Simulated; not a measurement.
# Simulated STM of Ir(110) with every third atom of each close-packed row removed

Wanted: filled- and empty-state images of Ir(110) with every third atom of each close-packed row removed.

Program: an electronic-structure code. Level of theory: plane-wave DFT, PBE, built-in PAW, in the first sound run; inputs show where later runs differ. Results are calculated unless marked as measured.

Report form: the programs' logs are mostly left out.

## 1. Set-up

The cell holds 14 atoms: 14 Ir. Its edges and angles: a = 3.840 Å, b = 8.146 Å, c = 22.431 Å, α = 90.0°, β = 90.0°, γ = 90.0°. Vacuum lies along c.

## 2. Relaxation

The structure is relaxed first, because levels and dipoles at a surface follow the positions of the outer atoms.

input.yaml

```yaml
crystal:
  lattice:
    - [3.84, 0.0, 0.0]
    - [0.0, 8.1458701193, 0.0]
    - [0.0, 0.0, 22.4305800795]
  atoms:
    - { symbol: Ir, position: [0.0, 0.0, 0.3789469541] }
    - { symbol: Ir, position: [0.0, 0.33333333, 0.3789469541] }
    - { symbol: Ir, position: [0.0, 0.66666667, 0.3789469541] }
    - { symbol: Ir, position: [0.5, 0.16666667, 0.4394734771] }
    - { symbol: Ir, position: [0.5, 0.5, 0.4394734771] }
    - { symbol: Ir, position: [0.5, 0.83333333, 0.4394734771] }
    - { symbol: Ir, position: [0.0, 0.0, 0.5] }
    - { symbol: Ir, position: [0.0, 0.33333333, 0.5] }
    - { symbol: Ir, position: [0.0, 0.66666667, 0.5] }
    - { symbol: Ir, position: [0.5, 0.16666667, 0.5605265229] }
    - { symbol: Ir, position: [0.5, 0.5, 0.5605265229] }
    - { symbol: Ir, position: [0.5, 0.83333333, 0.5605265229] }
    - { symbol: Ir, position: [0.0, 0.0, 0.6210530459] }
    - { symbol: Ir, position: [0.0, 0.33333333, 0.6210530459] }
kpoints:
  mp_grid: { grid: [7, 4, 1] }
hamiltonian:
  xc: pbe
scf:
  occupations: { method: fermi_dirac, width: 0.1 }
  convergence: { dr2_threshold: 1.0e-08 }
efield:
  axis: 3
  dipole_correction: true
  ramp_position: 0.97
  ramp_width: 0.06
relax:
  f_tol: 0.015
  max_steps: 90
  constraints: [{ sites: [0, 1, 2, 3, 4, 5] }]
output:
  write_potential: true
  write_density: true
  volumetric_format: npy
```

Run with:

```console
> dft run input.yaml --threads 8 --pin off --max-ram 12288MiB --backend cpu --events-out ev --progress --plain --runs-dir out
```

Run time: 2.5 min. Hardware: 8 threads of Arm Neoverse V1, shared host; peak memory 3.8 GiB; 19 min of CPU time.

Step by step:

| step | energy less that of the first step (eV) | largest force component (eV/Å) |
| --- | --- | --- |
| 1 | 0.0000 | 1.8346 |
| 2 | -0.2725 | 1.1386 |
| 3 | -0.3669 | 0.3049 |
| 4 | -0.3733 | 0.1480 |
| 5 | -0.3791 | 0.0352 |
| 6 | -0.3796 | 0.0172 |
| 7 | -0.3796 | 0.0040 |

Forces are held to the 4 operations that the run works with; a distortion that breaks them can't arise in this run.

The atoms that moved most (Å):

| atom | dx | dy | dz | length |
| --- | --- | --- | --- | --- |
| Ir13 | 0.000 | 0.018 | -0.153 | 0.154 |
| Ir14 | 0.000 | -0.018 | -0.153 | 0.154 |
| Ir10 | 0.000 | 0.000 | 0.124 | 0.124 |
| Ir8 | 0.000 | 0.022 | -0.050 | 0.055 |
| Ir7 | 0.000 | -0.022 | -0.050 | 0.055 |
| Ir11 | 0.000 | 0.007 | 0.009 | 0.011 |
| Ir12 | 0.000 | -0.007 | 0.009 | 0.011 |
| Ir9 | 0.000 | 0.000 | 0.006 | 0.006 |

Numbers from this step:

* energy at zero smearing: -167081.8770 eV
* work function, upper face: 4.855 eV
* work function, lower face: 4.878 eV
* dipole along the normal: 0.004060 e·Å
* step between the vacuum levels: -0.02349 eV

The relaxation took 7 steps and lowered the energy by 0.38 eV; the largest force on the free atoms ends at 0.0040 eV/Å.

The work function of the upper face is 4.85 eV.

## 3. Band densities for the images

This step: plane-wave DFT, PBE, built-in PAW; Tersoff-Hamann images.

In the Tersoff-Hamann model the current follows the density of the states between the Fermi level and the bias, at the tip's place. That density is a faint tail, so the mesh is dense, empty bands are added and converged tightly, and narrow windows give the spectrum.

input.yaml

```yaml
crystal:
  lattice:
    - [3.84, 0.0, 0.0]
    - [0.0, 8.1458701193, 0.0]
    - [0.0, 0.0, 22.4305800795]
  atoms:
    - { symbol: Ir, position: [0.0, 1.7e-09, 0.3789469541] }
    - { symbol: Ir, position: [0.0, 0.3333333317, 0.3789469541] }
    - { symbol: Ir, position: [0.0, 0.6666666667, 0.3789469541] }
    - { symbol: Ir, position: [0.5, 0.1666666667, 0.4394734771] }
    - { symbol: Ir, position: [0.5, 0.5000000017, 0.4394734771] }
    - { symbol: Ir, position: [0.5, 0.8333333317, 0.4394734771] }
    - { symbol: Ir, position: [0.0, -0.002733925, 0.4977590026] }
    - { symbol: Ir, position: [0.0, 0.3360672583, 0.4977590026] }
    - { symbol: Ir, position: [0.0, 0.6666666667, 0.5002814154] }
    - { symbol: Ir, position: [0.5, 0.1666666667, 0.5660596776] }
    - { symbol: Ir, position: [0.5, 0.5008002223, 0.5609302546] }
    - { symbol: Ir, position: [0.5, 0.832533111, 0.5609302546] }
    - { symbol: Ir, position: [0.0, 0.0021788833, 0.6142400366] }
    - { symbol: Ir, position: [0.0, 0.33115445, 0.6142400366] }
kpoints:
  mp_grid: { grid: [16, 8, 1] }
hamiltonian:
  xc: pbe
scf:
  occupations: { method: fermi_dirac, width: 0.05 }
  convergence: { dr2_threshold: 1.0e-09 }
  n_extra_bands: 28
efield:
  axis: 3
  dipole_correction: true
  ramp_position: 0.97
  ramp_width: 0.06
output:
  band_densities:
    - { e_range: [-0.05, 0] }
    - { e_range: [-0.4, 0] }
    - { e_range: [-1.2, 0] }
    - { e_range: [0, 0.05] }
    - { e_range: [0, 0.4] }
    - { e_range: [0, 1.2] }
    - { e_range: [-2.0, -1.8] }
    - { e_range: [-1.8, -1.6] }
    - { e_range: [-1.6, -1.4] }
    - { e_range: [-1.4, -1.2] }
    - { e_range: [-1.2, -1.0] }
    - { e_range: [-1.0, -0.8] }
    - { e_range: [-0.8, -0.6] }
    - { e_range: [-0.6, -0.4] }
    - { e_range: [-0.4, -0.2] }
    - { e_range: [-0.2, 0.0] }
    - { e_range: [0.0, 0.2] }
    - { e_range: [0.2, 0.4] }
    - { e_range: [0.4, 0.6] }
    - { e_range: [0.6, 0.8] }
    - { e_range: [0.8, 1.0] }
    - { e_range: [1.0, 1.2] }
    - { e_range: [1.2, 1.4] }
    - { e_range: [1.4, 1.6] }
    - { e_range: [1.6, 1.8] }
    - { e_range: [1.8, 2.0] }
  band_residual_tolerance: 0.0001
  dos: { projected: true, e_range: [-5, 4] }
  write_potential: true
  write_density: true
  volumetric_format: npy
```

Wall time 4.4 min (8 threads); peak memory 6.7 GiB.

This step gave:

| Item | Value |
| --- | --- |
| energy at zero smearing | -167081.8751 eV |
| work function, upper face | 4.845 eV |
| dipole along the normal | 7.86e-4 e·Å |
| decay constant at -0.05 V | 1.151 Å⁻¹ |
| decay constant at -0.4 V | 1.231 Å⁻¹ |
| decay constant at -1.2 V | 1.268 Å⁻¹ |
| decay constant at +0.05 V | 1.211 Å⁻¹ |
| decay constant at +0.4 V | 1.130 Å⁻¹ |
| decay constant at +1.2 V | 1.124 Å⁻¹ |

Tip height over the top atom over a1 and a2. Constant current at the density 2.070e-04 e/Å^3, sample bias +0.4 V.

Ten even steps from '_' (1.95 Å) to '@' (3.33 Å), each cell a mean:
```
@@@@@@@@@@%%%%%%%%####################%%%%%%%%@@@@@@@@
%%%%%%%%%%%%%%########************########%%%%%%%%%%%%
##############********++++++++++++********############
**********++++++++====================++++++++********
==============--------::::::::::::--------============
::::::::::::::............____............::::::::::::
______________________________________________________
....________________________________________________..
::::::::::::::::........................::::::::::::::
==============--------::::::::::::--------============
**********++++++++====================++++++++********
################********++++++++********##############
%%%%%%%%%%%%%%########************########%%%%%%%%%%%%
@@@@@@@@@@%%%%%%%%%%################%%%%%%%%%%@@@@@@@@
@@@@@@@@@@@@@@%%%%%%%%############%%%%%%%%@@@@@@@@@@@@
@@@@@@@@@@@@@@@@%%%%%%############%%%%%%@@@@@@@@@@@@@@
@@@@@@@@@@@@@@%%%%%%%%############%%%%%%%%@@@@@@@@@@@@
@@@@@@@@@@@@@@%%%%%%%%############%%%%%%%%@@@@@@@@@@@@
@@@@@@@@@@@@@@%%%%%%%%############%%%%%%%%@@@@@@@@@@@@
@@@@@@@@@@@@@@%%%%%%%%############%%%%%%%%@@@@@@@@@@@@
@@@@@@@@@@@@@@@@%%%%%%############%%%%%%@@@@@@@@@@@@@@
@@@@@@@@@@@@@@%%%%%%%%############%%%%%%%%@@@@@@@@@@@@
```
Columns: a1 from 0 to 0.963; rows upwards: a2 from 0 to 0.967.

Tip height over the top atom over a1 and a2. Constant current at the density 1.987e-07 e/Å^3, sample bias -0.05 V.

Ten even steps from '0' (4.18 Å) to '9' (5.26 Å), each cell a mean:
```
888888888888888888888888888
777777777777777777777777777
666666666666666666666666666
555555555544444444555555555
333333333333333333333333333
111111111111111111111111111
000000000000000000000000000
000000000000000000000000000
111111111111111111111111111
333333333333333333333333333
555555555555555555555555555
666666666666666666666666666
777777777777777777777777777
888888888888888888888888888
999999999988888888999999999
999999999999999999999999999
999999999999999999999999999
999999999999999999999999999
999999999999999999999999999
999999999999999999999999999
999999999999999999999999999
999999999888888888899999999
```
Columns: a1 from 0 to 0.963; rows upwards: a2 from 0 to 0.967.

Tip height over the top atom over a1 and a2. Constant current at the density 2.381e-04 e/Å^3, sample bias -1.2 V.

Values in Å, 12 rows by 16 columns, each cell a mean:
```
3.18 3.17 3.15 3.12 3.09 3.05 3.02 3.00 2.99 3.00 3.03 3.07 3.10 3.14 3.16 3.17
3.05 3.04 3.02 2.99 2.96 2.93 2.90 2.88 2.87 2.88 2.91 2.94 2.97 3.01 3.03 3.04
2.78 2.77 2.75 2.73 2.70 2.67 2.64 2.63 2.62 2.63 2.65 2.68 2.71 2.74 2.76 2.77
2.48 2.48 2.47 2.45 2.44 2.42 2.41 2.40 2.40 2.40 2.41 2.43 2.44 2.46 2.47 2.48
2.59 2.58 2.57 2.55 2.53 2.51 2.49 2.48 2.48 2.48 2.49 2.51 2.53 2.56 2.57 2.59
2.90 2.89 2.87 2.84 2.81 2.78 2.75 2.73 2.73 2.74 2.76 2.79 2.83 2.86 2.88 2.89
3.11 3.10 3.09 3.06 3.03 2.99 2.96 2.94 2.93 2.95 2.97 3.01 3.04 3.07 3.09 3.11
3.21 3.20 3.18 3.15 3.11 3.08 3.04 3.01 3.01 3.02 3.05 3.09 3.13 3.16 3.19 3.20
3.23 3.22 3.20 3.16 3.12 3.07 3.02 2.99 2.98 3.00 3.04 3.09 3.14 3.18 3.21 3.23
3.22 3.21 3.19 3.14 3.09 3.03 2.97 2.92 2.91 2.94 2.99 3.05 3.11 3.16 3.20 3.22
3.23 3.22 3.19 3.15 3.10 3.04 2.99 2.95 2.94 2.96 3.01 3.07 3.12 3.17 3.20 3.22
3.23 3.22 3.20 3.17 3.12 3.08 3.04 3.01 3.00 3.02 3.05 3.10 3.14 3.18 3.21 3.22
```
Columns: a1 from 0 to 0.963; rows upwards: a2 from 0 to 0.967.

Tip height over the top atom over a1 and a2. Constant current at the density 1.495e-06 e/Å^3, sample bias -1.2 V.

Ten even steps from '_' (4.66 Å) to '@' (5.17 Å), each cell a mean:
```
%%%%%%%%%%%%%%############################%%%%%%%%%%%%
##################********************################
****************++++++++++++++++++++++++**************
======================================================
--------------::::::::::::::::::::::::::::------------
..........................____........................
______________________________________________________
______________________________________________________
......................................................
----------------::::::::::::::::::::::::--------------
++++++============================================++++
******************++++++++++++++++++++****************
##################********************################
%%%%%%%%%%%%%%%%########################%%%%%%%%%%%%%%
@@@@@@@@@@%%%%%%%%%%%%%%########%%%%%%%%%%%%%%@@@@@@@@
@@@@@@@@@@@@@@%%%%%%%%%%%%%%%%%%%%%%%%%%%%@@@@@@@@@@@@
@@@@@@@@@@@@@@@@%%%%%%%%%%%%%%%%%%%%%%%%@@@@@@@@@@@@@@
@@@@@@@@@@@@@@@@%%%%%%%%%%%%%%%%%%%%%%%%@@@@@@@@@@@@@@
@@@@@@@@@@@@@@@@%%%%%%%%%%%%%%%%%%%%%%%%@@@@@@@@@@@@@@
@@@@@@@@@@@@@@@@%%%%%%%%%%%%%%%%%%%%%%%%@@@@@@@@@@@@@@
@@@@@@@@@@@@@@%%%%%%%%%%%%%%%%%%%%%%%%%%%%@@@@@@@@@@@@
@@@@@@@@@@%%%%%%%%%%%%%%########%%%%%%%%%%%%%%@@@@@@@@
```
Columns: a1 from 0 to 0.963; rows upwards: a2 from 0 to 0.967.

Density over a1 and a2. Constant height 5 Å over the top atom, sample bias +0.05 V.

Values in units of 1e-7 e/Å³, 12 rows by 16 columns, each cell a mean:
```
0.8 0.8 0.8 0.8 0.8 0.8 0.7 0.7 0.7 0.7 0.8 0.8 0.8 0.8 0.8 0.8
0.5 0.5 0.5 0.5 0.5 0.5 0.5 0.5 0.5 0.5 0.5 0.5 0.5 0.5 0.5 0.5
0.4 0.4 0.4 0.4 0.4 0.4 0.4 0.4 0.4 0.4 0.4 0.4 0.4 0.4 0.4 0.4
0.3 0.3 0.3 0.3 0.3 0.3 0.3 0.3 0.3 0.3 0.3 0.3 0.3 0.3 0.3 0.3
0.3 0.3 0.3 0.3 0.3 0.3 0.3 0.3 0.3 0.3 0.3 0.3 0.3 0.3 0.3 0.3
0.4 0.4 0.4 0.4 0.4 0.4 0.4 0.4 0.4 0.4 0.4 0.4 0.4 0.4 0.4 0.4
0.6 0.6 0.6 0.6 0.6 0.6 0.6 0.6 0.6 0.6 0.6 0.6 0.6 0.6 0.6 0.6
0.9 0.9 0.9 0.9 0.9 0.8 0.8 0.8 0.8 0.8 0.8 0.8 0.9 0.9 0.9 0.9
1.1 1.1 1.1 1.1 1.0 1.0 1.0 1.0 1.0 1.0 1.0 1.0 1.0 1.1 1.1 1.1
1.2 1.2 1.2 1.1 1.1 1.1 1.0 1.0 1.0 1.0 1.0 1.1 1.1 1.2 1.2 1.2
1.2 1.2 1.1 1.1 1.1 1.0 1.0 1.0 1.0 1.0 1.0 1.1 1.1 1.1 1.2 1.2
1.0 1.0 1.0 1.0 1.0 1.0 0.9 0.9 0.9 0.9 0.9 1.0 1.0 1.0 1.0 1.0
```
Columns: a1 from 0 to 0.963; rows upwards: a2 from 0 to 0.967.

Table of local density of states 4 A over the top atom by energy, zero at the Fermi level; values in e/(Å³ eV):

```csv
energy (eV),mean over the cell,over Ir (atom 13)
-1.90,4.4e-6,6.5e-6
-1.70,2.9e-6,4.9e-6
-1.50,9.2e-6,1.5e-5
-1.30,8.3e-6,1.3e-5
-1.10,1.3e-5,2.0e-5
-0.90,1.3e-5,1.9e-5
-0.70,1.6e-5,2.5e-5
-0.50,1.5e-5,2.2e-5
-0.30,1.7e-5,2.7e-5
-0.10,2.2e-5,3.4e-5
-0.03,4.1e-5,6.7e-5
0.03,1.5e-5,2.3e-5
0.10,3.9e-5,6.3e-5
0.30,7.2e-5,1.2e-4
0.50,1.0e-4,1.9e-4
0.70,5.0e-5,9.7e-5
0.90,3.8e-5,6.0e-5
1.10,3.0e-5,4.6e-5
1.30,1.6e-5,2.4e-5
1.50,2.0e-5,3.1e-5
1.70,8.3e-6,1.2e-5
1.90,3.5e-5,5.7e-5
```

States from -0.4 to 0 eV. Planar mean of the window's density against height over the top atom:

```
height over the top atom (Å)  planar mean of the window's density (e/Å³)
                        1.50                                     0.00344
                        1.75                                     0.00188
                        2.00                                     0.00102
                        2.25                                      5.6e-4
                        2.50                                      3.0e-4
                        2.75                                      1.7e-4
                        3.00                                      9.1e-5
                        3.25                                      4.9e-5
                        3.50                                      2.7e-5
                        3.75                                      1.5e-5
                        4.00                                      7.9e-6
                        4.25                                      4.2e-6
                        4.50                                      2.3e-6
                        4.75                                      1.2e-6
                        5.00                                      6.6e-7
                        5.25                                      3.6e-7
                        5.50                                      1.9e-7
                        5.75                                      1.0e-7
                        6.00                                      5.6e-8
                        6.25                                      3.0e-8
                        6.50                                      1.6e-8
                        6.75                                      8.8e-9
                        7.00                                      4.8e-9
```

Projected DOS per atom over height of the atomic layer and energy from the Fermi level. Layers: Ir3 Ir3 Ir3 Ir3 Ir2 from below.

Ten even steps from '_' (0.17 states/eV) to '@' (1.95 states/eV), each cell a mean:
```
__________
__________
__________
__..______
__________
__________
..::::::::
******++++
%%++**++%%
@@**++##@@
%%++--**%%
##++==##@@
@@++++##%%
##----==++
@@--==++##
##==++++%%
##++++%%##
%%####**##
##++++**++
****++++**
++**++++##
==**==++++
```
Columns: height of the atomic layer (Å) from 8.5 to 13.8 (not evenly spaced); rows upwards: energy from the Fermi level (eV) from -4.97 to 3.92.

Band density in the cb plane at fractional x = 0.000, with atoms of Ir within 0.2 Å of it.

Values in units of 1e-2 Å⁻³, 12 rows by 16 columns, each cell a mean:
```
0.0 0.0 0.0 0.0 0.1 0.9 0.8 0.3 1.1 0.3 0.5 1.0 0.4 0.0 0.0 0.0
0.0 0.0 0.0 0.0 0.1 0.1 0.1 0.1 0.2 0.1 0.1 0.2 0.1 0.0 0.0 0.0
0.0 0.0 0.0 0.0 0.2 0.5 0.4 0.1 0.3 0.2 0.0 0.0 0.0 0.0 0.0 0.0
0.0 0.0 0.0 0.0 0.5 2.3 2.5 0.5 1.7 1.5 0.1 0.0 0.0 0.0 0.0 0.0
0.0 0.0 0.0 0.0 0.4 1.8 1.8 0.4 1.3 1.1 0.0 0.0 0.0 0.0 0.0 0.0
0.0 0.0 0.0 0.0 0.1 0.3 0.2 0.1 0.1 0.1 0.0 0.1 0.0 0.0 0.0 0.0
0.0 0.0 0.0 0.0 0.1 0.3 0.3 0.1 0.4 0.1 0.1 0.4 0.2 0.0 0.0 0.0
0.0 0.0 0.0 0.0 0.1 1.0 0.9 0.3 1.2 0.4 0.8 1.3 0.4 0.0 0.0 0.0
0.0 0.0 0.0 0.0 0.1 0.9 0.8 0.1 0.8 0.6 0.9 0.9 0.3 0.0 0.0 0.0
0.0 0.0 0.0 0.0 0.0 0.2 0.2 0.0 0.1 0.1 0.1 0.1 0.1 0.0 0.0 0.0
0.0 0.0 0.0 0.0 0.0 0.4 0.3 0.1 0.3 0.2 0.3 0.3 0.2 0.0 0.0 0.0
0.0 0.0 0.0 0.0 0.1 0.9 0.9 0.2 1.0 0.6 1.0 1.2 0.4 0.0 0.0 0.0
```
Columns run along c (16.0 Å, from fractional 0.12 to 0.84 of the cell), rows up along b (8.1 Å). Atoms in or near the plane, at fractional coordinates: Ir at (0.38, 0.00), Ir at (0.38, 0.33), Ir at (0.38, 0.67), Ir at (0.50, 0.00), Ir at (0.50, 0.34), Ir at (0.50, 0.67), Ir at (0.61, 0.00), Ir at (0.61, 0.33).

Band density in the cb plane at fractional x = 0.000, with atoms of Ir within 0.2 Å of it.

Values in Å⁻³, 12 rows by 16 columns, each cell a mean:
```
0.00 0.00 0.00 0.00 0.01 0.08 0.11 0.02 0.09 0.04 0.05 0.15 0.03 0.00 0.00 0.00
0.00 0.00 0.00 0.00 0.01 0.02 0.02 0.00 0.02 0.01 0.01 0.05 0.01 0.00 0.00 0.00
0.00 0.00 0.00 0.00 0.01 0.05 0.04 0.01 0.03 0.02 0.00 0.01 0.00 0.00 0.00 0.00
0.00 0.00 0.00 0.00 0.03 0.15 0.16 0.03 0.12 0.09 0.00 0.00 0.00 0.00 0.00 0.00
0.00 0.00 0.00 0.00 0.02 0.13 0.13 0.02 0.09 0.07 0.00 0.00 0.00 0.00 0.00 0.00
0.00 0.00 0.00 0.00 0.01 0.02 0.02 0.00 0.01 0.01 0.01 0.01 0.00 0.00 0.00 0.00
0.00 0.00 0.00 0.00 0.01 0.03 0.04 0.01 0.03 0.02 0.02 0.09 0.02 0.00 0.00 0.00
0.00 0.00 0.00 0.00 0.01 0.09 0.12 0.02 0.09 0.04 0.07 0.15 0.03 0.00 0.00 0.00
0.00 0.00 0.00 0.00 0.01 0.11 0.08 0.01 0.09 0.03 0.09 0.13 0.02 0.00 0.00 0.00
0.00 0.00 0.00 0.00 0.00 0.02 0.02 0.00 0.02 0.01 0.02 0.02 0.01 0.00 0.00 0.00
0.00 0.00 0.00 0.00 0.01 0.04 0.03 0.01 0.03 0.01 0.04 0.05 0.01 0.00 0.00 0.00
0.00 0.00 0.00 0.00 0.01 0.12 0.09 0.02 0.09 0.04 0.10 0.14 0.03 0.00 0.00 0.00
```
Columns run along c (16.0 Å, from fractional 0.12 to 0.84 of the cell), rows up along b (8.1 Å). Atoms in or near the plane, at fractional coordinates: Ir at (0.38, 0.00), Ir at (0.38, 0.33), Ir at (0.38, 0.67), Ir at (0.50, 0.00), Ir at (0.50, 0.34), Ir at (0.50, 0.67), Ir at (0.61, 0.00), Ir at (0.61, 0.33).

(Continued in part 2 of 2.)

[Logs are printed without paths, hosts, clocks, repeated set-up lines and the standing remarks that a program may print on its own settings, such as how far it seeks lower states.]

[Hosts, paths, dates, database ids (printed as entryN), source tags and the programs' standing remarks are cut or masked in the printed files.]
